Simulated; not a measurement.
# Quasiparticle gap of Ge7H2 (hydrogen-terminated (110) film, 7 layers)

How far does one-shot GW move the PBEsol gap of Ge7H2 (hydrogen-terminated (110) film, 7 layers)?

Method: PBEsol, then G0W0 on it, plane waves, PAW.

### Step 1. Set-up

The cell holds 18 atoms: 14 Ge and 4 H. Its edges and angles: a = 4.001 Å, b = 5.658 Å, c = 52.200 Å, α = 90.0°, β = 90.0°, γ = 90.0°. It derives from Ge. Vacuum lies along c.

The structure was relaxed with PBEsol (ions only). The runs that relaxed it are not among those shown. The Coulomb interaction is cut off across the vacuum.

The logs state that the PAW files were generated under PBE.

### Step 2. Bands along the symmetry lines

Levels along a band path and on the mesh show where this functional puts the band edges.

This step: DFT, PBEsol, plane waves, PAW; PAW set soft_1.

input.yaml reads:

```yaml
crystal:
  lattice:
    - [4.000810168, 0.0, 0.0]
    - [0.0, 5.658, 0.0]
    - [0.0, 0.0, 52.2]
  atoms:
    - { symbol: Ge, position: [0.0, 0.002935227, 0.3854004687] }
    - { symbol: Ge, position: [0.0, 0.7500073154, 0.423252716] }
    - { symbol: Ge, position: [0.5, 0.4999926846, 0.423252716] }
    - { symbol: Ge, position: [0.5, 0.247064773, 0.3854004687] }
    - { symbol: Ge, position: [0.0, -0.0002189843, 0.4615857768] }
    - { symbol: Ge, position: [0.0, 0.7502259622, 0.5] }
    - { symbol: Ge, position: [0.5, 0.4997740378, 0.5] }
    - { symbol: Ge, position: [0.5, 0.2502189843, 0.4615857768] }
    - { symbol: Ge, position: [0.0, -0.0002189843, 0.5384142232] }
    - { symbol: Ge, position: [0.0, 0.7500073154, 0.576747284] }
    - { symbol: Ge, position: [0.5, 0.4999926846, 0.576747284] }
    - { symbol: Ge, position: [0.5, 0.2502189843, 0.5384142232] }
    - { symbol: Ge, position: [0.0, 0.002935227, 0.6145995313] }
    - { symbol: Ge, position: [0.5, 0.247064773, 0.6145995313] }
    - { symbol: H, position: [0.0, 0.8436491525, 0.3611881682] }
    - { symbol: H, position: [0.5, 0.4063508475, 0.3611881682] }
    - { symbol: H, position: [0.0, 0.8436491525, 0.6388118318] }
    - { symbol: H, position: [0.5, 0.4063508475, 0.6388118318] }
  periodic: [true, true, false]
kpoints:
  mp_grid: { grid: [6, 4, 1] }
  band_path:
    path: [[0, 0, 0], [0.5, 0, 0], [0.5, 0.5, 0], [0, 0.5, 0], [0, 0, 0]]
    npoints: 10
hamiltonian:
  xc: pbesol
  pseudopotentials: { kind: paw, paw: { folder: soft_1 }, xc_functional: pbe }
scf:
  occupations: { method: fermi_dirac, width: 0.02 }
  n_extra_bands: 10
output:
  eigenvalues: true
  write_density: true
  write_potential: true
  elf: true
  volumetric_format: npy
```

On the command line:

```console
$ dft run input.yaml --threads 3 --pin off --max-ram 92160MiB --backend cuda --events-out ev --progress --plain --runs-dir out --devices 1 --max-vram 13GiB
```

Numbers of over 12 decimals in the logs are rounded to 6 here.

Log:

```text
scf.n_extra_bands = 10 over 100 filled bands (N_el = 200.0): the run solves 110 bands
GPUs: using 1 of 1 available (devices: 1).
Engine: dft, x86_64-unknown-linux-gnu
Pseudopotentials: kind: paw
Pseudopotential: Ge, paw, valence charge 14, recommended cutoff 420 eV (normal), soft_1/Ge.paw
Pseudopotential: H, paw, valence charge 1, recommended cutoff 420 eV (normal), soft_1/H.paw
Functional definition: PBEsol
  exchange = pbesol_x
  correlation = pbesol_c
device memory: the entry about to start is reckoned to put 8.8 GiB on a device that reports 57.4 GiB free (of which the cap on the GPU budget leaves the run 13.0 GiB)
GPU FFT provider: cuFFT
GPU libraries: cuBLAS 13.8.2, cuFFT 12.4.0, cuSOLVER 12.3.4
Crystal: 18 atoms, lattice volume = 1181.630 Å³
Basis set: ecut = 420 eV, 23197 PW (Γ)
Bands: 110, of which v1, the nominal top of the filled ones, is band 100 counted from 1 (99 counted from 0)
Symmetry: 8 space group operations
Space group: Pmma (ITA 51), of the structure as read, at distance tolerance 1.1e-4 Å
k-points: 12 of 24
Non-local potential: Ge, projectors of the file, l = 0: 2, l = 1: 2, l = 2: 3, l = 3: 1
Non-local potential: H, projectors of the file, l = 0: 2, l = 1: 1
PAW form: soft (Blöchl's): semilocal exchange-correlation on the pseudo side does not see the compensation charge
PAW frozen core: Ge, regenerated for the run's functional, and the local potential with it (the file was generated under x = pbe(κ = 0.804, μ = 0.219515), c = pbe(β = 0.066725))
PAW one-centre angular grid: Ge, 590 points (default); XC on 64 Gauss nodes
PAW one-centre angular grid: H, 110 points (default); XC on 64 Gauss nodes
Initial density: superposition of atomic densities (neutral atoms: chi_scale 0, normalization atom)
Initial wavefunctions: pseudopotential atomic-orbital guess
GPU buffer pool allocated for 388800 grid points (all kernels)
GPU transforms: local potential and band sums: pruned to the plane-wave sphere, on 27×40×360
Functional: x = pbesol(κ = 0.804, μ = 0.123457), c = pbesol(β = 0.046)
iter 1 solved again at ethr=2.80e-3 eV; its pass at ethr=3.10e-3 eV (dr2=5.61e0 eV) is discarded
SCF iter   1: F=—  HF=-59611.780103 eV  |F-HF|=—  |Δ(HF+E_count)|=         —  Δρ=2.39e-2  dr2=5.57e0  ethr=2.80e-3  ⟨swp⟩=1.0  Hψ=7564  notcnv=0
preconditioner: auto → Resta (q_TF=auto, 2.029 Å⁻¹)  ε∞=1.5  [insulator: Δε(μ)=0.575 eV  Ē_g=20.984 eV  σ=0.020 eV  W_gap=1.00  n_scr=176 (ndim 8)  ℏωp=15.3 eV  f_vac=0.680  D(μ)=0.00/eV (n_scr^D=0)  ε∞_Penn≈1.5  vacuum switching on, ρ_ref=3.2e-2 e/Å³]
SCF iter   2: F=—  HF=-59610.704838 eV  |F-HF|=—  |Δ(HF+E_count)|=    1.08e0  Δρ=1.12e-2  dr2=1.26e0  ethr=2.78e-3  ⟨swp⟩=2.8  Hψ=1690  notcnv=0
SCF iter   3: F=—  HF=-59610.680543 eV  |F-HF|=—  |Δ(HF+E_count)|=   2.43e-2  Δρ=3.14e-3  dr2=2.03e0  ethr=6.28e-4  ⟨swp⟩=3.8  Hψ=2181  notcnv=0  defer=41
SCF iter   4: F=—  HF=-59610.454595 eV  |F-HF|=—  |Δ(HF+E_count)|=   2.26e-1  Δρ=1.32e-3  dr2=5.12e-2  ethr=6.28e-4  ⟨swp⟩=3.9  Hψ=1990  notcnv=0  defer=39
SCF iter   5: F=—  HF=-59610.449133 eV  |F-HF|=—  |Δ(HF+E_count)|=   5.46e-3  Δρ=6.69e-4  dr2=3.80e-3  ethr=2.56e-5  ⟨swp⟩=3.5  Hψ=2093  notcnv=0  defer=42
SCF iter   6: F=—  HF=-59610.449868 eV  |F-HF|=—  |Δ(HF+E_count)|=   7.35e-4  Δρ=2.08e-4  dr2=3.57e-4  ethr=1.90e-6  ⟨swp⟩=3.0  Hψ=1734  notcnv=0  defer=42
SCF iter   7: F=—  HF=-59610.449837 eV  |F-HF|=—  |Δ(HF+E_count)|=   3.14e-5  Δρ=4.83e-5  dr2=2.07e-5  ethr=1.78e-7  ⟨swp⟩=2.9  Hψ=1785  notcnv=0  defer=42
SCF iter   8: F=—  HF=-59610.450248 eV  |F-HF|=—  |Δ(HF+E_count)|=   4.12e-4  Δρ=1.35e-5  dr2=1.83e-6  ethr=1.04e-8  ⟨swp⟩=3.2  Hψ=2714  notcnv=0  defer=42
SCF iter   9: F=—  HF=-59610.450250 eV  |F-HF|=—  |Δ(HF+E_count)|=   2.08e-6  Δρ=4.40e-6  dr2=4.11e-7  ethr=9.17e-10  ⟨swp⟩=2.8  Hψ=2520  notcnv=0  defer=42
SCF iter  10: F=-59610.450250 eV  HF=-59610.450250 eV  |F-HF|=4.32e-8  |Δ(HF+E_count)|=   1.23e-7  Δρ=1.14e-6  dr2=4.65e-8  ethr=5.00e-11  ⟨swp⟩=14.2  Hψ=5176  notcnv=0
SCF 1 converged in 10 iterations: F = -59610.450250 eV  dr2 = 4.65e-8
  greatest PAW one-centre occupation: 0.998 electrons in one spin orbital (limit 2), on the Ge atom at site 13 (counted from 0), in its partial waves of l = 2
device memory: the entry about to start is reckoned to put 7.4 GiB on a device that reports 66.6 GiB free (of which the cap on the GPU budget leaves the run 12.9 GiB)
NSCF: frozen V_eff on 41 k-points
WARN: The output density's exchange-correlation potential varies sharply where the density is thin. Do not read a vacuum level from v_tot or v_xc, or from such a field of the output density. On a cell that repeats whose density bears no net charge and no dipole along the vacuum's axis use v_es (v_loc + v_h of the components); under efield.dipole_correction with no amplitude use v_es + v_field, which holds any externa [...]
SCF converged after 10 iterations
Free energy (F): -59610.450250 eV
Harris-Foulkes:  -59610.450250 eV  (|F-HF|=4.32e-8)
Internal energy: -59610.450250 eV  (E = F + TS)
E sigma→0 (E₀):  -59610.450250 eV
Entropy (-TS):   -0.000000 eV (-0.000 meV/atom)
Fermi energy:    -3.958331 eV
--- Per-component energies (eV) ---
  E_band       = -4618.020725
  E_kinetic    = 1350.815492
  E_local      = -1361738.310878  (includes V_loc(G=0)·N_el)
  E_nonlocal   = 3079.413897
  E_hartree    = 678870.929428
  E_xc         = -1027.264666
  E_vxc        = -953.940172  (∫ρ·V_xc dr)
  E_paw        = -27622.159538  (= ΣΔE_a)
  E_vpaw       = -4097.786984  (= ΣTr[D̂ρ^β])
  E_aug_tail   = -0.003320  (compensation charges beyond the density's cutoff)
  E_ewald      = 647463.278206
  E_core_change = 12.851129  (= ΣΔE_core)
  E_smearing   = -0.000000  (= −TS)
  E_closure    = -0.000000  (closes the sum)
  Σ components = -59610.450250   (vs F -59610.450250, Δ=0.00e0)
--- Band table (eV; the first three rows and the last of 12) ---
  k-point 0: bands = [... 96 lower, -5.0072, -4.6399, -4.5011, -4.1997, -3.3415, -3.3343, -3.0374, -2.8143, ... 6 higher]
  k-point 1: bands = [... 96 lower, -5.1955, -5.0057, -5.0004, -4.9755, -3.3171, -3.2834, -3.1956, -2.8285, ... 6 higher]
  k-point 2: bands = [... 96 lower, -5.6814, -5.6200, -5.6174, -5.5416, -3.7169, -3.5338, -3.0381, -2.7974, ... 6 higher]
  k-point 11: bands = [... 96 lower, -6.1227, -6.1227, -5.7638, -5.7638, -3.2942, -3.2942, -2.0101, -2.0101, ... 6 higher]
```

Elapsed: 15 s, on 1 × NVIDIA H100 80GB HBM3 (shared by 6 runs) with 3 threads of AMD EPYC 7R13 (Zen 3), shared host; peak memory 1.6 GiB; 13 s of CPU time.

The column dr2 measures how far the density is from self-consistency, as an energy; F and HF (Harris–Foulkes) agree once it is small.

Numbers from this step:

| Quantity | Value |
| --- | --- |
| filled bands | 100 |
| gap | 0.4828 eV |
| valence top at | Γ |
| conduction bottom at | Y |
| least direct gap | 0.8583 eV |
| cell height | 52.2 Å |
| thickness between outer atoms | 14.49 Å |
| ionisation potential (top face) | 4.200 eV |
| electron affinity (top face) | 3.717 eV |

Over mesh and path the gap is 0.483 eV, from k = Γ to k = (0.000, 0.500, 0.000). The least direct gap found is 0.858 eV, at k = Γ. The program's warnings for this run: xc potential rough in thin density.

The electronic bands at the labelled points (eV, zero at the top of the highest nominally filled band):

```tsv
point	band 97	band 98	band 99	band 100	band 101	band 102	band 103	band 104
Γ	-0.81	-0.44	-0.30	0.00	0.86	0.87	1.16	1.39
halfway	-1.95	-1.93	-1.70	-0.94	1.25	1.30	1.80	2.13
X	-2.65	-2.65	-1.87	-1.87	1.01	1.01	1.11	1.11
halfway	-2.35	-2.35	-1.84	-1.84	1.50	1.50	1.57	1.57
S	-1.92	-1.92	-1.56	-1.56	0.91	0.91	2.19	2.19
halfway	-1.63	-1.59	-1.50	-1.47	1.91	1.93	1.99	2.08
Y	-1.48	-1.42	-1.42	-1.34	0.48	0.67	1.16	1.40
halfway	-1.00	-0.81	-0.80	-0.78	0.88	0.92	1.00	1.37
Γ	-0.81	-0.44	-0.30	0.00	0.86	0.87	1.16	1.39
```

Valence density in the cb plane at fractional x = 0.000, with atoms of Ge and H within 0.2 Å of it. It is the smooth field of the valence electrons, not physical close to the nuclei.

Ten steps, logarithmic in the rise over the least value, from '0' (0 e/Å³) to '9' (36 e/Å³), each cell a mean:
```
00000000000000000000123785211111137852111111
00000000000000000001332332212221123321122221
00000000000000000001221111125763111111257631
00000000000000000000110000127984110001279841
00000000000000000000000000015762100000157621
00000000000000000000000000012321000000123210
00000000000000000000000000001110000000011100
00000000000000000000000000000000000000000000
00000000000000000000000000000000000000000000
00000000000000000000000000000000000000000000
00000000000000000000000000000000000000000000
00000000000000000000000110000000001100000000
00000000000000000000001221100000012210000000
00000000000000000000012564100000125631000001
00000000000000000000014897210000149962100001
```
Columns run along c (16.0 Å, from fractional 0.22 to 0.53 of the cell), rows up along b (5.7 Å). Atoms in or near the plane, at fractional coordinates: Ge at (0.39, 0.00), Ge at (0.42, 0.75), Ge at (0.46, 0.00), Ge at (0.50, 0.75), H at (0.36, 0.84).

Electrostatic potential energy in the cb plane at fractional x = 0.000, with atoms of Ge and H within 0.2 Å of it. With pseudopotentials it is smooth inside the atoms' cores, unlike the true potential.

Values in eV, 8 rows by 16 columns, each cell a mean:
```
-15 -15 -13 -25 -16 -15 -13 -25 -19  -4   0   0   0   0   0   0
-13 -24 -17  -9 -13 -24 -17  -8 -14  -6   0   0   0   0   0   0
 -9 -25 -14  -2  -9 -25 -14  -1  -1  -1   0   0   0   0   0   0
 -3  -8  -4  -1  -2  -8  -4  -1   0   0   0   0   0   0   0   0
 -1  -1  -1  -1  -1  -1  -1  -1   0   0   0   0   0   0   0   0
 -1  -1  -1  -2  -1  -1  -1  -2  -1   0   0   0   0   0   0   0
 -6  -1  -4 -14  -6  -1  -4 -15  -6  -1   0   0   0   0   0   0
-16  -2 -11 -24 -16  -2 -12 -24 -16  -1   0   0   0   0   0   0
```
Columns run along c (16.0 Å, from fractional 0.47 to 0.78 of the cell; values clipped at the 3rd and 97th percentile), rows up along b (5.7 Å). Atoms in or near the plane, at fractional coordinates: Ge at (0.50, 0.75), Ge at (0.54, 0.00), Ge at (0.58, 0.75), Ge at (0.61, 0.00), H at (0.64, 0.84).

(Part 1 of 2 ends here.)

[Paths, hosts, dates, memory and timing lines, banners, echoed tables and standing remarks are left out of the program output.]

[Logs are printed without paths, hosts, clocks, repeated set-up lines and the standing remarks that a program may print on its own settings, such as how far it seeks lower states.]

[Runs of the session that timed out or met a known fault of the program may be left out.]

[Cells called generated may have been cut or substituted from an entry of the Crystallography Open Database or the Materials Project.]

[Hosts, paths, dates, database ids (printed as entryN), source tags and the programs' standing remarks are cut or masked in the printed files.]
